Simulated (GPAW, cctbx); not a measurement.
# Bonding in TiAs as X-rays see it

Aim: compute the bonding part of the density of TiAs, find which reflections carry it, and see how it biases an ordinary refinement.

The structure was built from the NiAs structure type, with a starting volume within about 10 % of a database entry's, and then relaxed; it need not be the stable form. All numbers below are calculated.

**1. Relax the structure**

The density hangs on the geometry, so cell and atoms are relaxed first, with the symmetry held. The cutoff is set higher than for the density because stress converges slowly with plane waves.

Settings: GPAW 26.7.0, PBE, 570 eV, 6×6×4 k-points (along the axes of the calculation cell), Fermi–Dirac width 0.1 eV, BFGS to 0.03 eV/Å.

```text
cell
1.0
     3.670336519    0.000000000    0.000000000
    -1.835168259    3.178604666    0.000000000
     0.000000000    0.000000000    5.576486964
Ti As
2 2
Direct
0.000000000 0.000000000 0.000000000
0.000000000 0.000000000 0.500000000
0.333333333 0.666666667 0.250000000
0.666666667 0.333333333 0.750000000
```

```console
$ OMP_NUM_THREADS=1 mpirun -n 4 gpaw python run.py > gpaw.log
```

```text
BFGS:    0      -25.929513        2.354059
BFGS:    1      -26.036159        2.009927
BFGS:    2      -26.294183        0.643037
BFGS:    3      -26.314555        0.291803
...
BFGS:    7      -26.358323        0.143400
BFGS:    8      -26.359218        0.048083
BFGS:    9      -26.359106        0.009001
cell  3.6631 3.6631 6.1238  90.00 90.00 120.00
volume 71.163 A^3, largest force 0.000 eV/A, largest stress 0.08 GPa
```

After 9 steps the volume has changed by +9.4 % and the energy by -0.430 eV; the largest stress left is 0.08 GPa. It took 61 s on 4 cores of Arm Neoverse V2 (shared host), peak memory 0.84 GiB.

Relaxed structure: P6_3/mmc (no. 194), a = 3.6631 Å, b = 3.6631 Å, c = 6.1238 Å, α = 90.00°, β = 90.00°, γ = 120.00°.

```
atom  mult.    x    y    z
 As1      2  1/3  2/3  1/4
 Ti1      2    0    0    0
```

**2. Density and charge transfer**

X-rays see the whole electron density, so the PAW density is rebuilt with its core regions. Subtracting spherical free atoms from the same code cancels the cores and leaves the deformation density Δρ, the part due to bonding.

Settings: PBE, 450 eV, 7×7×4 k-points (along the axes of the calculation cell), Fermi–Dirac width 0.1 eV; primitive cell of 4 atoms.

```console
$ OMP_NUM_THREADS=1 mpirun -n 4 gpaw python run.py > gpaw.log
```

```text
|iter:   1|       0s |  -26.678021 | +0.10 |       |
|iter:   2|       0s |  -26.560617 | -2.20 | -1.19 |
|iter:   3|       1s |  -26.269253 | -1.09 | -1.24 |
...
|iter:   9|       3s |  -26.269699c| -5.97 | -3.55 |
|iter:  10|       4s |  -26.269700c| -7.24 | -4.34c|
|iter:  11|       4s |  -26.269701c| -7.71c| -4.63c|
```

```text
grid (36, 36, 60)  electrons 110.000  moved by bonding 0.797 e
deformation density beyond 0.5 A of the nuclei: max 0.071, min -0.111 e/A^3
atom        x       y       z   Voronoi charge  moment
As1    0.3333  0.6667  0.2500     -0.116       0.00
As2    0.6667  0.3333  0.7500     -0.116       0.00
Ti3    0.0000  0.0000  0.0000      0.116       0.00
Ti4    0.0000  0.0000  0.5000      0.116       0.00
mean inner potential of superposed free atoms 21.086 V
total magnetic moment 0.000 muB
```

Deformation density in a plane through the shortest contact of the As atom at the origin, in 0.01 e/Å³ (clipped at ±99); x from -1.6 to 4.2 Å, y from 2.4 down to -2.4 Å:

```text
 -2  -2  -2  -4  -7 -14   .   .  -7  -4  -2  -2  -2  -2  -2  -2
 -2  -2  -2  -3  -4   0   5   6   0   0   1   0  -2  -2  -2  -2
 -2  -2  -1   0   0   2   2   2   2   2   2   0  -2  -2  -2  -1
 -1   0   1   2   4   6   5   4   3   3   2  -1  -3  -3  -1   0
  0   1   2   1   0   4   7   6   3   2   1  -4  -6  -3   0   2
  1   2   1  -5   .  -5   3   7   4   1   6   .  -5  -1   3   4
  0   1  -1   .   .   .   0   6   4   3   .   .   .   2   5   6
 -2  -1  -3  -6   .  -6   0   4   2  -2  -9   .   5   2   5   7
 -2  -2  -2  -1  -1   0   2   2  -1  -4  -7  -2   2   2   4   6
 -2  -2  -1   0   2   2   1   0  -2  -3  -3   0   2   3   3   4
 -2  -2  -2   0   1   1   0  -1  -2  -2  -1   1   2   2   2   2
 -2  -2  -1   0   1   0  -1  -2  -2  -2  -1   0   1   0   1   6
 -2  -1   0   1   2   1  -1  -2  -2  -2  -2  -2  -2  -4  -8   .
```

Atoms in or within 0.15 Å of the plane: As (0.0, 0.0), Ti (2.6, 0.0) Å. Dots mark points within about 0.45 Å of a nucleus; large values next to them are atomic features.

As gains most (-0.12 e) and Ti loses most (+0.12 e), as electronegativity suggests. Such charges fall far short of formal ones, since overlapping free atoms already put density on their neighbours. Along the shortest contact from the As atom at the map's origin, As–Ti at 2.61 Å, Δρ is +0.06 e/Å³ at the midpoint and highest, +0.06, 1.10 Å from As (points within 0.5 Å of a nucleus left out): a modest build-up. At the midpoints of other shortest contacts it is +0.03 (Ti–Ti, 3.06 Å) e/Å³. Point values carry grid noise of about 0.01 e/Å³. The run needed 11 iterations, 8.6 s.

**3. Structure factors**

The Fourier components of Δρ, added to those of the free atoms, give the static X-ray structure factors; the Mott–Bethe relation turns them into the Fourier components V of the potential that fast electrons feel.

```text
static structure factors of the conventional cell: F in electrons, V (Mott-Bethe) in volts
   h  k  l      d  |F| table  |F| free   |F| DFT   change   |V| free  |V| DFT  change %
   1  0  0  3.1723     6.798     6.717     6.789    0.072     2.776    2.730     -1.7
   0  0  2  3.0619    21.055    21.171    21.501    0.330     0.501    0.301    -39.8
   1  0  1  2.8168    46.989    47.028    47.188    0.160     5.177    5.095     -1.6
   1  0  2  2.2031    55.685    55.580    55.272   -0.308     6.696    6.793      1.4
   1  1  0  1.8316    75.079    74.940    74.786   -0.153     7.575    7.608      0.4
   1  0  3  1.7166    39.868    39.780    39.617   -0.163     3.298    3.329      0.9
   2  0  0  1.5862     3.350     3.389     3.352   -0.037     1.233    1.239      0.5
   1  1  2  1.5718    18.873    18.774    18.696   -0.078     0.513    0.526      2.4
   2  0  1  1.5355    37.990    37.887    37.649   -0.239     2.926    2.963      1.2
   0  0  4  1.5310    68.844    68.713    68.521   -0.193     6.233    6.262      0.5
   2  0  2  1.4084    44.708    44.658    44.722    0.064     4.132    4.124     -0.2
   1  0  4  1.3788     2.509     2.580     2.556   -0.024     1.031    1.034      0.3
   2  0  3  1.2525    34.189    34.100    34.200    0.100     2.330    2.320     -0.4
   2  1  0  1.1990     1.803     1.892     1.919    0.026     0.843    0.841     -0.3
```

The largest X-ray change is +0.33 e on 002, 1.6 % of |F|. For electrons V goes as (Z − F)/g², so a change of F counts against Z − F, which is small at low angle and wherever the atoms' terms cancel: |V| of 002 moves by -39.8 % (0.50 to 0.30 V) against +1.6 % in |F|. The last three rows still change by up to 0.10 e, so the effect has not died out in this range. The tabulated Hartree–Fock atoms differ from the free DFT atoms by up to 0.14 e, so the choice of reference atom matters too.

**4. Which functional?**

The same geometry is run with other functionals, to see whether the bonding signal is larger than the spread between approximations. Free atoms are LDA for LDA and PBE otherwise; meta-GGAs and hybrids keep PBE cores. Any other changed setting is in the row's label.

| run | ΔF 002 (e) | ΔF 102 (e) | ΔF 201 (e) | q(As) (e) | moved (e) | time |
| --- | --- | --- | --- | --- | --- | --- |
| PBE | +0.330 | -0.308 | -0.239 | -0.116 | 0.797 | 8.6 s |
| LDA | +0.316 | -0.292 | -0.234 | -0.111 | 0.772 | 8.3 s |
| revPBE | +0.333 | -0.311 | -0.239 | -0.121 | 0.818 | 8.3 s |
| r2SCAN | +0.435 | -0.341 | -0.269 | -0.173 | 0.901 | 18 s |
| PBE 300 eV | +0.338 | -0.317 | -0.239 | -0.117 | 0.800 | 5.8 s |
| PBE 650 eV | +0.329 | -0.309 | -0.239 | -0.116 | 0.797 | 14 s |
| PBE 3×3×2 | +0.310 | -0.300 | -0.232 | -0.107 | 0.768 | 5 s |
| PBE 1×1×1 (unsound) | -0.294 | -0.116 | -0.327 | +0.006 | 1.085 | 4.4 s |

At the base's settings ΔF(002) spans +0.316 to +0.435 e, a spread of 36 % of the PBE value; over the three listed reflections the spread is at most 36 %, so the sign holds and the size hangs on the functional. The run marked unsound (k-mesh far too coarse) misses ΔF(002) by 0.624 e. Times are from shared hosts.

**5. Refining ordinary atoms against data with bonding**

Routine crystallography fits spherical atoms. To see the bias, intensities are simulated from tabulated atoms plus the DFT change ΔF, so that bonding alone can misfit (3006 reflections of the full sphere, merged to the counts below, to 0.45 Å, 0.5 % proportional noise plus counting noise, assumed isotropic U as listed, Δρ smeared by the mean U) and refined with cctbx over different ranges.

```csv
range,data,R1,GooF,U As1 (true 0.007),U Ti1 (true 0.0081),largest shift (Å),"Δρ max, min (e/Å³)"
all data,185,0.0032,1.21,0.0070,0.0081,0.0000,"0.12, -0.13"
"low resolution, d > 0.84",38,0.0027,1.70,0.0069,0.0081,0.0000,"0.08, -0.07"
"high order, d < 0.75",137,0.0035,0.99,0.0070,0.0081,0.0000,"0.09, -0.14"
"occupancies free, d > 0.7",58,0.0026,1.49,0.0069,0.0080,0.0000,"0.08, -0.08"
```

With all data GooF is 1.21, diluted by the many high-angle data; the misfit shows at low resolution; the top residual peak, near noise level, lies 0.99 Å from As and 2.05 Å from Ti. No U is off by more than 3 s.u. at low resolution. Symmetry fixes every coordinate, so the shifts are zero by construction. With As1 held at 1 and the scale free, the other occupancies refine to Ti1 0.999(0.001), within three s.u. of full.

**6. Answer**

Bonding moves 0.80 e in the primitive cell of TiAs and changes the structure factors of the conventional cell in the table above by at most 0.33 e (002, 1.6 %). The shortest bond, As–Ti, has Δρ = +0.06 e/Å³ at its midpoint. At the base's settings ΔF(002) spans +0.316 to +0.435 e, a spread of 36 % of the PBE value; over the three listed reflections the spread is at most 36 %, so the sign holds and the size hangs on the functional. With all data GooF is 1.21, diluted by the many high-angle data. Limits: static density, frozen cores, no spin–orbit coupling.

[Outputs are excerpts: Python notices, other lines and further rows are left out; steps that failed or that the build refused (PBEsol, TPSS) are not shown.]

[Logs are printed without paths, hosts, clocks, repeated set-up lines and the standing remarks that a program may print on its own settings, such as how far it seeks lower states.]
